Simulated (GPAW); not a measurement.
# Calculated records

## Se K-edge XANES of zinc-blende (ZnSe)₁₋ₓ(BeSe)ₓ at x = 0

It takes space group F-43m (No. 216, cubic). Conventional cell: a = 5.668 Å, b = 5.668 Å, c = 5.668 Å, α = 90.00°, β = 90.00°, γ = 90.00°. Nearest to Zn lie 4 Se at 2.45 Å. Se has 4 Zn at 2.45 Å nearest. 16-atom zinc-blende cell, 0 of 8 Zn sites taken by Be at random, lattice constants typed for the ends and interpolated (Vegard). Farther neighbours and most contacts between anions are not listed.

* method: X-ray absorption from dipole matrix elements to empty bands, plane-wave PAW LDA (and 1 further level or step)
* program: GPAW 26.7.0
* settings of one run: absorber element Se, edge K, core hole XCH, cutoff 400 eV, 3×3×3 k-mesh, smearing width 0.04 eV, charge keyword -1 e, hole distance 8.016 Å, k mesh spectrum 4×4×4, empty bands 186, core width tabulated 2.33 eV
* cost: 5 runs, 6.8 min in all on 4 MPI ranks of Arm Neoverse V2, shared host (the runs of this entry)
* absorber and edge: Se K, atom 2 of the ground-state input (counted from 1)
* surroundings: 4 Zn at 2.45 Å (tetrahedral)
* highest intensity below 24 eV: 6.8 eV above the zero, height 1.52

The Se K edge of atom 2, with 4 Zn at 2.45 Å (tetrahedral), has its highest intensity of the first 24 eV at 6.8 eV above the zero, 1.5 times the mean level of the first 20 eV (Gaussian full width 2.33 eV up to 4 eV, rising linearly to 3.5 eV at 25 eV). The script folds with a Gaussian, whereas the core hole's own line is a Lorentzian, so the onset is too steep and the first peak too high.

[Hosts, paths, dates, database ids (printed as entryN), source tags and the programs' standing remarks are cut or masked in the printed files.]

[Lists of maxima count a maximum above −3 eV only where it reaches 4 % of the highest in the window and stands out from its surroundings by 2 % of it (1.5 % where it reaches 55 %); shoulders and weaker maxima are passed over, and of the rest the first, up to two pre-edge ones and the few strongest are named.]
